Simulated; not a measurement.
# Ga2SSe monolayer in a perpendicular field, part 2 of 2

Wanted: the out-of-plane response of the Ga2SSe monolayer. A positive field points along +c.

Plane-wave DFT, PBE-D3(BJ), built-in PAW (set soft_1); PAW set soft_1.

So far. Step 2 (Relaxation): The lattice constant a goes from 3.705 to 3.682 Å.

**3. Atoms held, field 0**

A sawtooth potential applies the field, turning back in the middle of the vacuum. With the dipole correction the typed value is the field outside the slab. The induced dipole is small, so the SCF threshold is tight.

The cell differs from the one that the last finished run ended in (c 39.980 → 22.720 Å).

Contents of input.yaml:

```yaml
crystal:
  lattice:
    - [3.6817383546, 0.0, 0.0]
    - [-1.8408691773, 3.1884789452, 0.0]
    - [0.0, 0.0, 22.7201003753]
  atoms:
    - { symbol: Se, position: [0.3333333333, 0.6666666667, 0.3961250105] }
    - { symbol: Ga, position: [0.0, 0.0, 0.4499073304] }
    - { symbol: Ga, position: [0.0, 0.0, 0.5576412611] }
    - { symbol: S, position: [0.3333333333, 0.6666666667, 0.6038749895] }
kpoints:
  mp_grid: { grid: [18, 18, 1] }
  band_path:
    path: [[0, 0, 0], [0.5, 0, 0], [0.33333333, 0.33333333, 0], [0, 0, 0]]
    npoints: 16
hamiltonian:
  xc: pbe
  dispersion: d3bj
  pseudopotentials: { kind: paw, paw: { folder: soft_1 } }
scf:
  occupations: { method: fermi_dirac, width: 0.02585 }
  convergence: { dr2_threshold: 1.0e-10 }
efield:
  axis: 3
  dipole_correction: true
  ramp_position: 0.97
  ramp_width: 0.06
  amplitude: 0
output:
  dos: { projected: true, e_range: [-6, 5] }
  write_potential: true
  write_density: true
  volumetric_format: npy
  elf: true
```

Launch:

```console
$ dft run input.yaml --threads 2 --pin off --max-ram 3072MiB --backend cpu --events-out ev --progress --plain --runs-dir out
```

Numbers of over 12 decimals in the logs are rounded to 6 here.

The program printed:

```text
[...]
Crystal: 4 atoms, lattice volume = 266.715 Å³
Basis set: ecut = 420 eV, 5199 PW (Γ)
Bands: 29, of which v1, the nominal top of the filled ones, is band 24 counted from 1 (23 counted from 0)
Symmetry: 6 space group operations
[...]
k-points: 37 of 324 (time reversal used)
[...]
SCF iter   1: F=—  HF=-13940.844205 eV  |F-HF|=—  |Δ(HF+E_count)|=         —  Δρ=2.30e-2  dr2=1.53e0  ethr=3.10e-3  p=-0.000 e·Å  D=-8.16e-6 V/Å  ΔV_dip=0.00 eV  dr2_dipole=6.83e-3  V_vac-E_F(+/−)=5.68/5.68 eV  ⟨swp⟩=9.1  Hψ=5910  notcnv=0
efield: sawtooth ramp at fractional position 0.9700 (set: `efield.ramp_position`, or a place that a band, a saddle search or an elastic batch's reference lends), width 0.0600; the density the first Hamiltonian is built on has a dipole p = -0.000 e·Å; the dipole correction subtracts the counter field D = -8.16e-6 V/Å, which shifts the + side's vacuum level by +0.00 eV against the − side's; the planar-averaged density in the ramp window peaks in size at 1.4e-5 e/Å³
[...]
SCF iter   2: F=—  HF=-13940.544299 eV  |F-HF|=—  |Δ(HF+E_count)|=   3.00e-1  Δρ=1.26e-2  dr2=3.72e-1  ethr=3.10e-3  p=-0.038 e·Å  D=-2.57e-2 V/Å  ΔV_dip=0.58 eV  dr2_dipole=1.51e-2  V_vac-E_F(+/−)=5.67/5.09 eV  ⟨swp⟩=3.5  Hψ=2152  notcnv=0  defer=37
[...]
SCF iter  13: F=-13940.511509 eV  HF=-13940.511509 eV  |F-HF|=1.09e-11  |Δ(HF+E_count)|=  3.00e-10  Δρ=7.77e-8  dr2=3.14e-11  ethr=1.00e-12  p=-0.017 e·Å  D=-1.13e-2 V/Å  ΔV_dip=0.26 eV  dr2_dipole=2.95e-12  V_vac-E_F(+/−)=5.00/4.75 eV  ⟨swp⟩=10.5  Hψ=3448  notcnv=0
SCF 1 converged in 13 iterations: F = -13940.511509 eV  dr2 = 3.14e-11
[...]
NSCF: frozen V_eff on 49 k-points
efield: sawtooth ramp at fractional position 0.9700 (kept from the solve that this one continues, or follows in the run), width 0.0600; the density the first Hamiltonian is built on has a dipole p = -0.017 e·Å; the dipole correction subtracts the counter field D = -1.13e-2 V/Å, which shifts the + side's vacuum level by +0.26 eV against the − side's; the planar-averaged density in the ramp window peaks in size at 1.4e-5 e/Å³
WARN: The output density's exchange-correlation potential varies sharply where the density is thin. Do not read a vacuum level from v_tot or v_xc, or from such a field of the output density. On a cell that repeats whose density bears no net charge and no dipole along the vacuum's axis use v_es (v_loc + v_h of the components); under efield.dipole_correction with no amplitude use v_es + v_field, which holds any externa [...]
SCF converged after 13 iterations
Free energy (F): -13940.511509 eV
[...]
Internal energy: -13940.511509 eV  (E = F + TS)
E sigma→0 (E₀):  -13940.511509 eV
Fermi energy:    -0.721296 eV
Dipole field:    D = -0.011276 V/Å  (p = -0.016621 e·Å, saw-weighted, corrected)
Work function:   Φ+ = 5.0026 eV   Φ− = 4.7464 eV
Levels:          The Fermi level and band energies are counted from a zero that moves with the ramp; work functions are not
[...]
--- Band table (eV; the first three rows and the last of 37) ---
  k-point 0: bands = [... 20 lower, -2.9664, -2.0010, -1.9856, -1.9856, 0.3573, 1.5357, 3.1969, 3.1969, ... 1 higher]
  k-point 1: bands = [... 20 lower, -3.0110, -2.2971, -2.0413, -1.9423, 0.5672, 1.7590, 3.0192, 3.2588, ... 1 higher]
  k-point 2: bands = [... 20 lower, -3.1346, -2.9229, -2.1935, -1.9026, 0.9942, 2.0900, 2.8091, 3.4184, ... 1 higher]
  k-point 36: bands = [... 20 lower, -5.3584, -4.0193, -3.3258, -3.3222, 0.7879, 1.7279, 2.9692, 3.7971, ... 1 higher]
```

Wall time 20 s (2 threads of Intel Xeon Platinum 8375C at 2.90GHz (Ice Lake), shared host); peak memory 0.89 GiB; 40 s of CPU time.

In the SCF lines HF is the Harris–Foulkes energy and dr2 the Hartree energy of the density residual, in eV; the loop may stop once dr2 is under the threshold and the program's other checks hold. Hψ counts applications of the Hamiltonian.

This step gave:

| Property | Result |
| --- | --- |
| gap on the k-mesh | 2.247 eV |
| dipole along the normal | -0.01662 e·Å |
| gap along the path | 2.246 eV |
| smallest direct gap along the path | 2.343 eV |
| step between the vacuum levels | 0.2562 eV |
| ionisation energy, upper face | 6.170 eV |
| electron affinity, upper face | 3.924 eV |
| ionisation energy, lower face | 5.914 eV |
| gap, the smaller of path and mesh | 2.246 eV |

Running mean over a fixed 2.7 Å (it still follows the layers) of the planar mean; the ramp of the sawtooth is left out. The electron's electrostatic potential energy less the Fermi level by z:

| z (Å) | electron's electrostatic potential energy less the Fermi level (eV) |
| --- | --- |
| 3.0 | 4.75 |
| 3.5 | 4.75 |
| 4.0 | 4.75 |
| 4.5 | 4.75 |
| 5.0 | 4.74 |
| 5.5 | 4.74 |
| 6.0 | 4.70 |
| 6.5 | 4.56 |
| 7.0 | 3.94 |
| 7.5 | 2.67 |
| 8.0 | 1.15 |
| 8.5 | -0.618 |
| 9.0 | -1.40 |
| 9.5 | -1.91 |
| 10.0 | -1.62 |
| 10.5 | -0.892 |
| 11.0 | -0.0437 |
| 11.5 | 0.422 |
| 12.0 | -0.574 |
| 12.5 | -1.98 |
| 13.0 | -3.02 |
| 13.5 | -2.63 |
| 14.0 | -1.88 |
| 14.5 | -0.680 |
| 15.0 | 1.70 |
| 15.5 | 3.76 |
| 16.0 | 4.73 |
| 16.5 | 4.94 |
| 17.0 | 4.99 |
| 17.5 | 5.00 |
| 18.0 | 5.00 |
| 18.5 | 5.00 |
| 19.0 | 5.00 |
| 19.5 | 5.00 |

The density of states has structure finer than the step of the table below, so its rows give means over 0.2 eV, whole bins alone (the curve runs from -6 to 3.07 eV). Peaks (eV: height): -4.48: 4.86, -4.37: 5.46, -3.30: 5.84, -3.16: 6.05, -2.75: 6.12, -2.36: 5.36, -1.18: 11.3.

Density of states against energy, zero at the Fermi level of the run, which the smearing sets inside the gap; means over each step:

energy (eV), density of states (states/eV a cell) and a bar:
```
     -5.8        0.5 ###
     -5.6        0.5 ###
     -5.4        0.4 ###
     -5.2        0.5 ###
     -5.0        0.9 #####
     -4.8        1.0 ######
     -4.6        1.7 ##########
     -4.4        4.5 ############################
     -4.2        2.7 #################
     -4.0        1.9 ############
     -3.8        2.0 #############
     -3.6        2.9 ##################
     -3.4        3.7 #######################
     -3.2        4.8 ##############################
     -3.0        3.4 #####################
     -2.8        4.4 ############################
     -2.6        3.4 #####################
     -2.4        3.2 ####################
     -2.2        2.3 ###############
     -2.0        1.8 ###########
     -1.8        1.6 ##########
     -1.6        1.6 ##########
     -1.4        1.7 ##########
     -1.2        2.8 ##################
     -1.0        0.0 
     -0.8        0.0 
     -0.6        0.0 
     -0.4        0.0 
     -0.2        0.0 
      0.0        0.0 
      0.2        0.0 
      0.4        0.0 
      0.6        0.0 
      0.8        0.0 
      1.0        0.0 
      1.2        0.5 ###
      1.4        1.3 ########
      1.6        2.9 ##################
      1.8        3.3 #####################
      2.0        3.1 ###################
      2.2        3.1 ###################
      2.4        3.3 #####################
      2.6        1.4 #########
      2.8        0.8 #####
```

Projected DOS per atom over height of the atomic layer and energy from the Fermi level. Layers: Se Ga Ga S from below.

Ten even steps from '0' (0.00 states/eV) to '9' (1.92 states/eV), each cell a mean:
```
0100
2432
2443
2342
0010
0000
0000
0000
0000
0000
3113
4101
4211
7214
8118
7229
2126
4224
3224
0012
0000
0000
```
Columns: height of the atomic layer (Å) from 9 to 13.7 (not evenly spaced); rows upwards: energy from the Fermi level (eV) from -5.96 to 3.04.

The electronic bands at the labelled points (eV, zero at the Fermi level of the run, which the smearing sets inside the gap):

```
  point  band 21  band 22  band 23  band 24  band 25  band 26  band 27  band 28
      Γ    -2.25    -1.28    -1.26    -1.26     1.08     2.26     3.92     3.92
halfway    -3.31    -2.89    -2.04    -1.30     1.82     2.18     4.14     4.35
      M    -3.40    -2.91    -2.62    -2.40     1.20     1.48     3.29     3.63
halfway    -3.93    -3.51    -2.72    -2.41     1.74     2.14     3.67     4.11
      K    -4.64    -3.30    -2.60    -2.60     1.51     2.45     3.69     4.52
halfway    -3.48    -3.21    -2.76    -1.35     2.42     2.62     3.56     4.54
      Γ    -2.25    -1.28    -1.26    -1.26     1.08     2.26     3.92     3.92
```

Valence density in the ca plane at fractional y = 0.667, with atoms of Se and S within 0.2 Å of it. It is the smooth field of the valence electrons, not physical close to the nuclei.

Values in e/Å³, 6 rows by 16 columns, each cell a mean:
```
 0  0  0  0  0  0  0  0  0  0  0  0  0  0  0  0
 0  0  0  0  0  0  0  0  0  0  0  0  0  0  0  0
 0  0  0  1  1  0  0  0  1  0  0  0  0  0  0  0
 0  0  0 12  7  0  0  0  1  1  0  0  0  0  0  0
 0  0  0  6  4  0  0  0  1  1  0  0  0  0  0  0
 0  0  0  0  0  0  0  0  1  0  0  0  0  0  0  0
```
Columns run along c (16.0 Å, from fractional 0.23 to 0.93 of the cell), rows up along a (3.7 Å). Atoms in or near the plane, at fractional coordinates: Se at (0.40, 0.33), S at (0.60, 0.33).

Electrostatic potential energy in the ca plane at fractional y = 0.667, with atoms of Se and S within 0.2 Å of it. With pseudopotentials it is smooth inside the atoms' cores, unlike the true potential.

Ten even steps from '0' (-24 eV) to '9' (4 eV), each cell a mean:
```
99999999998876678887667889999999999999999999
99999999999876678887667899999999999999999999
99999999998877778887667889999999999999999999
99999999875677888988877678999999999999999999
99999998632237889999873114899999999999999999
99999998338625899999840001699999999999999999
99999997359924899999830000599999999999999999
99999998436525899999850001799999999999999999
99999999732247889998874225899999999999999999
99999999876677788988777778999999999999999999
```
Columns run along c (16.0 Å, from fractional 0.23 to 0.93 of the cell; values clipped at the 3rd and 97th percentile), rows up along a (3.7 Å). Atoms in or near the plane, at fractional coordinates: Se at (0.40, 0.33), S at (0.60, 0.33).

ELF in the ca plane at fractional y = 0.667, with atoms of Se and S within 0.2 Å of it. It is the smooth field of the valence electrons, not physical close to the nuclei.

Ten even steps from '0' (0.00) to '9' (0.93), each cell a mean:
```
00000000000000000112333223444222332110000000
00000000000000000000122223454322211000000000
00000000000000000123444323443222343211000000
00000000000000024677777532222235787764210000
00000000000000247888778642101258888997521000
00000000000001368997347742000268625999741000
00000000000001368996126652000368403999742000
00000000000001368997457742000268736998641000
00000000000000246888888642101257888987521000
00000000000000013567776432222235677653200000
```
Columns run along c (16.0 Å, from fractional 0.07 to 0.78 of the cell), rows up along a (3.7 Å). Atoms in or near the plane, at fractional coordinates: Se at (0.40, 0.33), S at (0.60, 0.33).

The gap is 2.25 eV, with the valence edge 6.17 eV and the conduction edge 3.92 eV under the upper vacuum level.

**4. Single point, field 0.1 V/Å**

Changes to input.yaml since step 3:

```diff
@@ -25,7 +25,6 @@
   dipole_correction: true
-  ramp_position: 0.97
-  ramp_width: 0.06
-  amplitude: 0
+  ramp_position: 0.934
+  ramp_width: 0.132
+  amplitude: 0.1
 output:
-  dos: { projected: true, e_range: [-6, 5] }
   write_potential: true
@@ -33,2 +32 @@
   volumetric_format: npy
-  elf: true
```

The program printed:

```text
[...]
Crystal: 4 atoms, lattice volume = 266.715 Å³
Basis set: ecut = 420 eV, 5199 PW (Γ)
Bands: 29, of which v1, the nominal top of the filled ones, is band 24 counted from 1 (23 counted from 0)
Symmetry: 6 space group operations
[...]
k-points: 37 of 324 (time reversal used)
[...]
k-point 0: bands = [... 20 lower, -2.9529, -2.0091, -2.0091, -2.0049, 0.3554, 1.5222, 3.1953, 3.1953, ... 1 higher]
  k-point 1: bands = [... 20 lower, -2.9976, -2.3213, -2.0648, -1.9463, 0.5660, 1.7447, 3.0126, 3.2571, ... 1 higher]
  k-point 2: bands = [... 20 lower, -3.1212, -2.9481, -2.2169, -1.9067, 0.9937, 2.0768, 2.8003, 3.4162, ... 1 higher]
  k-point 36: bands = [... 20 lower, -5.3759, -4.0178, -3.3332, -3.3315, 0.7806, 1.7212, 2.9613, 3.7915, ... 1 higher]
[key lines of the parts left out:]
SCF converged after 13 iterations
Free energy (F): -13940.511974 eV
Fermi energy:    -0.724448 eV
Dipole field:    D = 0.017578 V/Å  (p = 0.025910 e·Å, saw-weighted, corrected)
```

Elapsed: 20 s, on 2 threads; peak memory 0.79 GiB.

The dipole is 0.0259 e·Å, 0.0425 e·Å from its value without field, and the gap 2.249 eV.

**5. Single point, field -0.1 V/Å**

Changes to input.yaml since step 4:

```diff
@@ -27,3 +27,3 @@
   ramp_width: 0.132
-  amplitude: 0.1
+  amplitude: -0.1
 output:
```

The program printed:

```text
[...]
Crystal: 4 atoms, lattice volume = 266.715 Å³
Basis set: ecut = 420 eV, 5199 PW (Γ)
Bands: 29, of which v1, the nominal top of the filled ones, is band 24 counted from 1 (23 counted from 0)
Symmetry: 6 space group operations
[...]
k-points: 37 of 324 (time reversal used)
[...]
k-point 0: bands = [... 20 lower, -2.9808, -1.9982, -1.9630, -1.9630, 0.3576, 1.5486, 3.1973, 3.1973, ... 1 higher]
  k-point 1: bands = [... 20 lower, -3.0254, -2.2738, -2.0187, -1.9394, 0.5667, 1.7725, 3.0198, 3.2593, ... 1 higher]
  k-point 2: bands = [... 20 lower, -3.1489, -2.8986, -2.1710, -1.8995, 0.9928, 2.1020, 2.8128, 3.4193, ... 1 higher]
  k-point 36: bands = [... 20 lower, -5.3413, -4.0231, -3.3210, -3.3107, 0.7942, 1.7335, 2.9760, 3.8014, ... 1 higher]
[key lines of the parts left out:]
SCF converged after 13 iterations
Free energy (F): -13940.515297 eV
Fermi energy:    -0.719408 eV
Dipole field:    D = -0.040115 V/Å  (p = -0.059128 e·Å, saw-weighted, corrected)
```

The job ended after 20 s (2 threads; peak memory 0.79 GiB).

The dipole is -0.0591 e·Å, -0.0425 e·Å from its value without field, and the gap 2.243 eV.

**6. Response, atoms held**

This step: plane-wave DFT, PBE-D3(BJ), built-in PAW (set soft_1); response to a field along the normal, atoms held; PAW set soft_1.

The dipoles give the slope, and the difference of two potentials shows where the field is screened.

Numbers from this step:

```yaml
equivalent_conductor_thickness_p_eps_0ae: 6.554 Å
distance_between_the_outer_atoms: 4.720 Å
```

The dipole of the cell by applied field:

```csv
applied field (V/Å),dipole of the cell (e·Å)
-0.1000,-0.0591
0.0000,-0.0166
0.1000,0.0259
```

Local field over the applied field, running mean. From the potentials at -0.1 and 0.1 V/Å; running mean over 2.5 Å. Local field over applied field against z:

```
z (Å)  local field over applied field
 4.12                           0.999
 4.54                           0.998
 4.97                           0.996
 5.25                           0.992
 5.68                           0.980
 6.11                           0.954
 6.53                           0.900
 6.82                           0.841
 7.24                           0.718
 7.67                           0.571
 8.09                           0.417
 8.38                           0.316
 8.80                           0.185
 9.23                           0.103
 9.66                          0.0739
 9.94                          0.0696
10.37                          0.0725
10.79                          0.0901
11.22                           0.115
11.50                           0.120
11.93                           0.104
12.35                          0.0883
12.78                          0.0914
13.06                           0.104
13.49                           0.146
13.92                           0.233
14.34                           0.367
14.63                           0.468
15.05                           0.619
15.48                           0.760
15.90                           0.871
16.19                           0.922
16.61                           0.966
17.04                           0.986
17.47                           0.994
17.75                           0.997
18.18                           0.999
18.60                           1.000
```

Electrons, planar mean, per unit field. The induced electron density by z:

```csv
z (Å),induced electron density (e/Å³ per V/Å)
4.12,2.8e-6
4.54,7.3e-6
4.97,1.9e-5
5.25,3.6e-5
5.68,9.1e-5
6.11,2.2e-4
6.53,5.1e-4
6.82,8.6e-4
7.24,0.00178
7.67,0.00308
8.09,0.00350
8.38,0.00243
8.80,0.00111
9.23,6.2e-4
9.66,-8.2e-5
9.94,-8.1e-4
10.37,-0.00136
10.79,4.8e-4
11.22,5.3e-4
11.50,-1.8e-4
11.93,-7.9e-4
12.35,6.4e-4
12.78,0.00112
13.06,2.1e-4
13.49,-8.4e-4
13.92,-0.00120
14.34,-0.00286
14.63,-0.00357
15.05,-0.00275
15.48,-0.00147
15.90,-6.7e-4
16.19,-3.8e-4
16.61,-1.6e-4
17.04,-6.2e-5
17.47,-2.4e-5
17.75,-1.2e-5
18.18,-4.6e-6
18.60,-1.7e-6
```

The smaller of the gaps on the path and on the k-mesh, counted as 0 under 0.03 eV. The gap by applied field:

```csv
applied field (V/Å),gap (eV)
-0.1000,2.24
0.0000,2.25
0.1000,2.25
```

By hand: between -0.1 and 0.1 V/Å the dipole changes by 0.08504 e·Å, a slope of 0.4252 e·Å²/V. A perfect conductor of thickness t has p = ε₀AEt, so t = 180.95 × 0.4252 / 11.739 = 6.55 Å (e/ε₀ = 180.95 V·Å, A in Å²).

The induced dipole is that of a conductor 6.55 Å thick.

**7. Outcome**

```
gap without field                          : 2.25 eV
ionisation energy, upper face              : 6.17 eV
electron affinity, upper face              : 3.92 eV
step between the vacuum levels             : 0.256 eV
equivalent conductor thickness, atoms held : 6.55 Å
```

The induced dipole equals that of a perfect conductor 6.55 Å thick, while the outer atoms lie 4.72 Å apart; an out-of-plane ε follows only once a thickness t is chosen, by 1 − 1/ε = 6.55 Å / t. The two faces differ: the vacuum level above lies 0.26 eV higher than the one below. The gap stays within 0.01 eV of 2.25 eV over the fields run, up to 0.1 V/Å in size. Semilocal functionals give gaps that are too small, and excitons are not included. Spin-orbit coupling is left out.

[Logs are printed without paths, hosts, clocks, repeated set-up lines and the standing remarks that a program may print on its own settings, such as how far it seeks lower states.]

[Hosts, paths, dates, database ids (printed as entryN), source tags and the programs' standing remarks are cut or masked in the printed files.]

[Maps of the electrostatic potential energy from the program leave out the sawtooth potential of an applied field or a dipole correction, so their vacuum need not be flat; planar profiles and work functions include it.]

[The density of states shown here was stored with 400 of the rows of the run's finer table, so its peaks can read low, often by over a quarter, or be missed, and its means over a window can be off by a tenth or more.]
